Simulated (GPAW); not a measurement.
# Screening of a field by 2H-MoSSe monolayer, part 2 of 2

Wanted: the out-of-plane polarisability of 2H-MoSSe monolayer.

GPAW 26.7.0; GPAW, PAW setups; layer in a repeated cell with vacuum, relaxation of atoms and in-plane cell (the session's first sound run).

So far. Step 8 (In a field): The dipole is now -0.0113 e Å, against -0.038 in the run without a field. Step 9 (Field on): The dipole is now 0.0157 e Å, against -0.038 in the run without a field.

## Step 10: Field on

run.py

```python
import json
import numpy as np
from ase import Atoms
from gpaw import GPAW, PW
from gpaw.external import ConstantElectricField

slab = Atoms(
    ['Se', 'Mo', 'S'],
    positions=[
        [-0.00000, 1.87672, 9.00000],
        [-0.00000, 0.00000, 10.70435],
        [-0.00000, 1.87672, 12.23266]],
    cell=[[3.25058, -0.0, 0.0], [-1.62529, 2.81508, 0.0], [0.0, 0.0, 21.2327]],
    pbc=[True, True, False])

slab.calc = GPAW(mode=PW(400), xc='PBE', kpts={'size': (12, 12, 1), 'gamma': True},
                 occupations={'name': 'fermi-dirac', 'width': 0.05}, nbands='160%',
                 convergence={'density': 1e-05}, maxiter=200,
                 poissonsolver={'dipolelayer': 'xy'},
                 external=ConstantElectricField(0.3, [0, 0, 1]),
                 symmetry={'tolerance': 1e-3}, txt='slab.txt')
result = {}
energy = slab.get_potential_energy()
fermi = slab.calc.get_fermi_level()
v = slab.calc.get_electrostatic_potential().mean((0, 1)) - fermi
n = slab.calc.get_pseudo_density().mean((0, 1))
L = slab.cell[2, 2]
z = np.arange(len(v)) * L / len(v)
low, high = slab.positions[:, 2].min(), slab.positions[:, 2].max()
below, above = np.interp([low - 6.8, high + 6.8], z, v)
slopes = [np.interp(x, z, np.gradient(v, z)) for x in (low - 6.8, high + 6.8)]
eps = np.array([[slab.calc.get_eigenvalues(k, s) for k in range(len(slab.calc.get_ibz_k_points()))]
                for s in range(slab.calc.get_number_of_spins())]) - fermi
top, bottom = eps[eps < 0].max(), eps[eps > 0].min()
dipole = slab.get_dipole_moment()[2]
print(f'energy {energy:.4f} eV, Fermi level {fermi:.4f} eV, dipole {dipole:.5f} e A')
print(f'potential 6.8 A off the faces, from the Fermi level: lower {below:.4f} eV, upper {above:.4f} eV')
print(f'slope of the potential there: lower {slopes[0]:.5f}, upper {slopes[1]:.5f} eV/A')
print(f'nearest levels on the mesh: {top:.4f} and {bottom:.4f} eV')
print('magnetic moment', round(slab.get_magnetic_moment(), 3))
result.update(energy=energy, fermi=fermi, dipole=dipole, below=below, above=above, slopes=slopes, edges=[top, bottom],
              z=z.tolist(), v=v.tolist(), n=n.tolist(), positions=slab.positions.tolist(),
              forces=slab.get_forces(apply_constraint=False).tolist(), moments=slab.get_magnetic_moments().tolist())
json.dump(result, open('result.json', 'w'))
```

Launch:

```sh
$ OMP_NUM_THREADS=1 OPENBLAS_NUM_THREADS=1 python run.py
```

Run time: 82 s. Hardware: 1 thread of Arm Neoverse V1, shared host; peak memory 0.34 GiB.

The electrostatic potential energy of an electron (without an applied field's), less the Fermi level, planar mean by z:

z (Å), electrostatic potential energy of an electron (without an applied field's), less the Fermi level, planar mean (eV) and a bar from the least value:
```
      0.0        4.9 ##############################
      0.5        5.3 ##############################
      1.0        5.3 ##############################
      1.5        5.3 ##############################
      2.0        5.3 ##############################
      2.5        5.3 ##############################
      3.0        5.3 ##############################
      3.5        5.3 ##############################
      4.0        5.3 ##############################
      4.5        5.3 ##############################
      5.0        5.3 ##############################
      5.5        5.3 ##############################
      6.0        5.3 ##############################
      6.5        5.3 ##############################
      7.0        5.1 ##############################
      7.5        4.6 #############################
      8.0        2.4 ###########################
      8.5       -6.7 #################
      9.0      -21.3 
      9.5       -8.7 ##############
     10.0       -6.8 ################
     10.5      -19.3 ##
     11.0      -17.1 #####
     11.5       -6.8 ################
     12.0      -14.7 #######
     12.5      -12.4 ##########
     13.0        0.2 ########################
     13.5        3.6 ############################
     14.0        4.3 #############################
     14.5        4.4 #############################
     15.0        4.5 #############################
     15.5        4.5 #############################
     16.0        4.5 #############################
     16.5        4.5 #############################
     17.0        4.5 #############################
     17.5        4.5 #############################
     18.0        4.5 #############################
     18.5        4.5 #############################
     19.0        4.5 #############################
     19.5        4.5 #############################
     20.0        4.5 #############################
     20.5        4.5 #############################
     21.0        4.6 #############################
```

The dipole is now 0.0427 e Å, against -0.038 in the run without a field.

## Step 11: The series

The members are put on one axis.

This step: induced dipole against applied field (GPAW 26.7.0).

Table of dipole along the normal by field:

```tsv
field (V/Å)	dipole along the normal (e·Å)
-0.200	-0.0922
-0.100	-0.0652
-0.050	-0.0517
0.000	-0.0382
0.050	-0.0248
0.100	-0.0113
0.200	0.0157
0.300	0.0427
```

## Step 12: A changed run

One more run, with changed settings.

This step: GPAW, PAW setups; slab in vacuum (GPAW 26.7.0).

run.py, as its differences from that of step 10:

```diff
@@ -4,3 +4,2 @@
 from gpaw import GPAW, PW
-from gpaw.external import ConstantElectricField
 
@@ -15,7 +14,6 @@
 
-slab.calc = GPAW(mode=PW(400), xc='PBE', kpts={'size': (12, 12, 1), 'gamma': True},
+slab.calc = GPAW(mode=PW(400), xc='PBE', kpts={'size': (1, 1, 1), 'gamma': True},
                  occupations={'name': 'fermi-dirac', 'width': 0.05}, nbands='160%',
-                 convergence={'density': 1e-05}, maxiter=200,
+                 convergence={'density': 1e-05}, maxiter=100,
                  poissonsolver={'dipolelayer': 'xy'},
-                 external=ConstantElectricField(0.3, [0, 0, 1]),
                  symmetry={'tolerance': 1e-3}, txt='slab.txt')
```

The job ended after 3.6 s (1 thread; peak memory 0.15 GiB).

The run finished. A setting was moved off its sound value on purpose, so it serves as a test and not as the result.

The fault put into the input: one k-point (kpts = [1, 1]).

Side by side:

```tsv
quantity	this run	sound run	difference
dipole along the normal (e·Å)	-0.055963	-0.038151	-0.0178
upper work function (eV)	5.7895	5.2390	0.551
lower work function (eV)	4.6808	4.4825	0.198
upper ionisation energy (eV)	6.8885	6.0342	0.854
```

One result that differs is the dipole along the normal, -0.0560 e·Å against -0.0382 e·Å.

## Step 13: Summary of results

```
work function, upper and lower face (Fermi level placed in the gap by the smearing) : 5.239 and 4.483 eV
ionisation energy from the upper face (highest filled level on the mesh)            : 6.03 eV
electron affinity from the upper face (lowest empty Kohn-Sham level on the mesh)    : 4.49 eV
dipole along the normal                                                             : -0.0382 e Å
induced dipole per field                                                            : 0.270 e Å per V/Å
out-of-plane polarisability per area, α/(ε0 A)                                      : 5.34 Å
```

In words: The field induces 0.270 e Å per V/Å, a polarisable thickness α/(ε0 A) of 5.34 Å beside 3.23 Å between the outermost nuclei. A perfect conductor would give the distance between its two image planes; a dielectric of thickness t gives t(1 - 1/ε). The two faces differ by 0.76 eV, the step that the slab's dipole makes (e p/(ε0 A) gives 0.75 eV), so the dipole layer is needed. The levels nearest the Fermi level on the mesh lie 1.54 eV apart, so the slab is gapped there: the smearing puts the Fermi level inside the gap, and from either face the ionisation energy is the work function plus 0.80 eV. Both are Kohn-Sham levels on the mesh, and semilocal gaps are too small, so the affinity tends to come out too large and the ionisation energy too small. The induced dipole is linear in the field over this range. The relaxation of atoms and cell ran in a fully periodic cell without the dipole layer, so the atoms of this polar layer felt a small spurious field. The layer's cell and atoms come from the relaxation; spin-orbit coupling and temperature are left out.

[Logs are printed without paths, hosts, clocks, repeated set-up lines and the standing remarks that a program may print on its own settings, such as how far it seeks lower states.]

[Hosts, paths, dates, database ids (printed as entryN), source tags and the programs' standing remarks are cut or masked in the printed files.]
